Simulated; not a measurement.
# Os t₂g levels, bandwidth and U/W of cubic CaOsO₃ from three hopping integrals

Whether the d electrons of an osmium perovskite are better described by bands or by localised states depends in part on how the Coulomb repulsion U compares with the bandwidth W. For CaOsO₃ in the ideal cubic structure, three hopping integrals and an on-site energy give W by hand, along with the levels at the points Γ, X, M and R of the zone. The first attempt at the width below contains an error, which a look at the band along Γ–X exposes and which is then put right.

The cell is a non-magnetic model, not necessarily a known phase. All input values are computed.

| quantity | symbol | value | unit | origin |
| --- | --- | --- | --- | --- |
| on-site level, from the Fermi level | ε_0 | −0.5742 | eV | computed [1] |
| hopping of an xy orbital to the next site along x or y (ddπ) | t_1 | −0.4502 | eV | computed [1] |
| hopping of an xy orbital to the next site along z (ddδ) | t_z | −0.0377 | eV | computed [1] |
| hopping of an xy orbital along the diagonal of its own plane | t_2 | −0.1450 | eV | computed [1] |
| constrained-RPA U of the t₂g shell | U | 2.67 | eV | computed [1] |

[1] Computed: unnamed code, constrained RPA on LDA, plane waves, PAW.

## From orbitals to bands

Let |R,m⟩ be an orbital of kind m (xy, yz or zx) on the Os site at R. The orbitals are taken as orthonormal. From N sites one forms the Bloch sum

|k,m⟩ = N^(−1/2) Σ_R e^{ik·R} |R,m⟩

Its matrix elements with the Hamiltonian are

⟨k,m|H|k,m′⟩ = (1/N) Σ_R Σ_R′ e^{ik·(R′−R)} ⟨R,m|H|R′,m′⟩

The integral depends only on R′ − R, so the double sum consists of N equal single sums:

H_mm′(k) = Σ_R t_mm′(R) e^{ik·R}

For m = m′ the term R = 0 is ε₀. The first approximation is to keep only three kinds of step. For an xy orbital they contribute:

- steps ±a along x and y: 2t₁(cos k_xa + cos k_ya)
- steps ±a along z: 2t_z cos k_za
- the four diagonals (±a, ±a, 0): t₂(e^{ik_xa} + e^{−ik_xa})(e^{ik_ya} + e^{−ik_ya}) = 4t₂ cos k_xa cos k_ya

Hence

ε_xy(k) = ε₀ + 2t₁(cos k_xa + cos k_ya) + 2t_z cos k_za + 4t₂ cos k_xa cos k_ya

The yz and zx bands follow by permuting the axes.

Hopping between different orbitals needs a separate look. Reflection y → −y reverses xy but not zx, and z → −z reverses zx but not xy. The integral between them is therefore odd in both the y and z components of the step, and its Bloch sum contains only products of sines in k_y and k_z. These vanish wherever each k component is 0 or π/a. At Γ, X, M and R the three orbitals do not mix, and every cosine of a single lattice step is ±1.

## The levels

At Γ all cosines are +1 and the three orbitals are degenerate:

E_Γ = ε₀ + 4t₁ + 2t_z + 4t₂
= −0.5742 + 4 × (−0.4502) + 2 × (−0.0377) + 4 × (−0.1450) = −3.030 eV

At X = (π,0,0)/a only cos k_xa changes sign. For yz this affects t_z alone:

E_X^yz = ε₀ + 4t₁ − 2t_z + 4t₂
= −0.5742 + 4 × (−0.4502) − 2 × (−0.0377) + 4 × (−0.1450) = −2.880 eV

For xy and zx the two t₁ terms cancel:

E_X^xy = ε₀ + 2t_z − 4t₂
= −0.5742 + 2 × (−0.0377) − 4 × (−0.1450) = −0.06960 eV

At M = (π,π,0)/a the xy orbital has

E_M^xy = ε₀ − 4t₁ + 2t_z + 4t₂
= −0.5742 − 4 × (−0.4502) + 2 × (−0.0377) + 4 × (−0.1450) = 0.5712 eV

The yz and zx orbitals at M share the level ε₀ − 2t_z − 4t₂, about 0.08 eV.

At R = (π,π,π)/a all three are again degenerate:

E_R = ε₀ − 4t₁ − 2t_z + 4t₂
= −0.5742 − 4 × (−0.4502) − 2 × (−0.0377) + 4 × (−0.1450) = 0.7220 eV

## The width, first attempt

The energy is linear in each cosine, so the extremes of the model band lie where the cosines are ±1. Here these are Γ and R. The t₂ term is the same at both and drops out. Each Os site has six nearest Os neighbours, and the contribution of each changes by −2t₁ between Γ and R:

W = −12t₁ = −12 × (−0.4502) = 5.402 eV

## What the line Γ–X says

If all six neighbours were equal, reversing cos k_xa would raise every orbital by at least −4t₁, about 1.8 eV, between Γ and X. No branch would be flat. Yet the yz level found above rises only from −3.030 to −2.880 eV, by about 0.15 eV. The width and the levels cannot both be right.

The fault is the count of neighbours, which suits an s orbital. A t₂g orbital hops strongly, through the oxygen p orbitals, only within its own plane. Four neighbours carry t₁; the two along the perpendicular axis carry the weak t_z. The correct width is

W = −8t₁ − 4t_z = E_R − E_Γ
= 0.7220 − (−3.030) = 3.752 eV

and the ratio is

U/W = 2.67 / 3.752 = 0.712

## Against the directly solved bands

The reference is the set of Kohn–Sham levels from the same LDA calculation. Since the hoppings were projected from these bands, the comparison tests the neglect of longer steps, not LDA itself.

| quantity | model | reference value | unit | model less reference |
| --- | --- | --- | --- | --- |
| Γ, against the Kohn-Sham level solved directly | −3.030 | −3.353 (a) | eV | +0.32 |
| X, single level | −2.880 | −3.199 (a) | eV | +0.32 |
| X, twofold level | −0.06960 | 0.06160 (a) | eV | −0.131 |
| M, single level | 0.5712 | 0.7000 (a) | eV | −0.129 |
| R | 0.7220 | 1.065 (a) | eV | −0.343 |
| width R − Γ | 3.752 | 4.418 (a) | eV | −0.666 (−15.1 %) |

(a) Full calculation, as in [1].

The model band is too narrow by 0.666 eV, or 15.1 %, with its bottom too high and its top too low. The four largest of the neglected hoppings between orbitals of the same kind are listed here; smaller ones follow them.

hoppings of an xy orbital to its own kind that the model leaves out, as far as the run's list of twelve distinct elements holds them (steps in lattice constants: two in the plane, one along z) (computed: unnamed code, constrained RPA on LDA, plane waves, PAW):

| step | t (eV) |
| --- | --- |
| (2, 1, 0) | −0.0234 |
| (2, 0, 0) | 0.0212 |
| (2, 2, 0) | −0.0163 |
| (1, 0, 1) | 0.0103 |

A step whose components add to an even number contributes equally at Γ and R and cannot alter the width. In the table only (2, 1, 0) is odd. It has eight equivalents, contributing 8t at Γ and −8t at R, and so widens the band by −16t, about 0.37 eV. That is more than half of the deficit. In the full calculation, smaller odd steps outside the table, chiefly (1, 1, 1) and (3, 2, 0), supply most of the remaining 0.3 eV or so.

The flat branch looks better than it is. Its rise from Γ to X is about 0.15 eV both in the model and in the direct solution. But the neglected (1, 0, 1) step alone would change the rise by −16t, about −0.16 eV, and cancel it. The agreement therefore relies on still longer hoppings, mainly (1, 1, 1), that offset this one.

Because U/W varies as 1/W, the directly solved width lowers the ratio to about 0.6. The repulsion is thus smaller than the bandwidth but comparable with it. This does not settle whether the material is a metal: the filling, nominally four electrons in the t₂g shell, the Hund coupling and the orbital degeneracy also matter. Both U and the hoppings belong to this choice of orbitals and energy window.

## Range of validity

- **Coupling.** The formula describes independent electrons and serves best when U is well below W. At comparable U and W, a multi-orbital Hubbard treatment with Hund coupling is needed; at much larger U, localised electrons coupled by exchange are the better starting point. Spin–orbit coupling, strong in osmium, splits the threefold levels at Γ and R and has to be added.
- **Covalency.** The effective hopping t₁ is of order −t_pdπ²/Δ, where t_pdπ is the Os–O hopping and Δ the d–p energy separation. When t_pdπ is not small against Δ, longer hoppings grow and the oxygen orbitals should be kept explicitly.
- **Temperature and structure.** The lattice is static and cubic. Tilted octahedra, common in calcium perovskites, bend the Os–O–Os bonds, usually narrow the bands and enlarge the cell. Strong thermal disorder blurs k.
- **Size.** The crystal must be many cells thick. In a film of a few cells, the motion across it breaks up into discrete standing waves.
- **Doping.** Light doping mainly shifts the Fermi level. Heavy substitution changes the hoppings and on-site energies from site to site, and calls for a supercell or an alloy theory.

Measured cost of this study's runs, whether or not they are used above (LDA, CaOsO3, 5 atoms, cutoff 420 eV), all on 4 threads of Arm Neoverse V1, shared host:

| run | k-mesh | screening k-mesh | wall time |
| --- | --- | --- | --- |
| cell relaxation | 6×6×6 | – | 5.8 s |
| SCF and constrained RPA | 8×8×8 | 4×4×4 | 32 s |
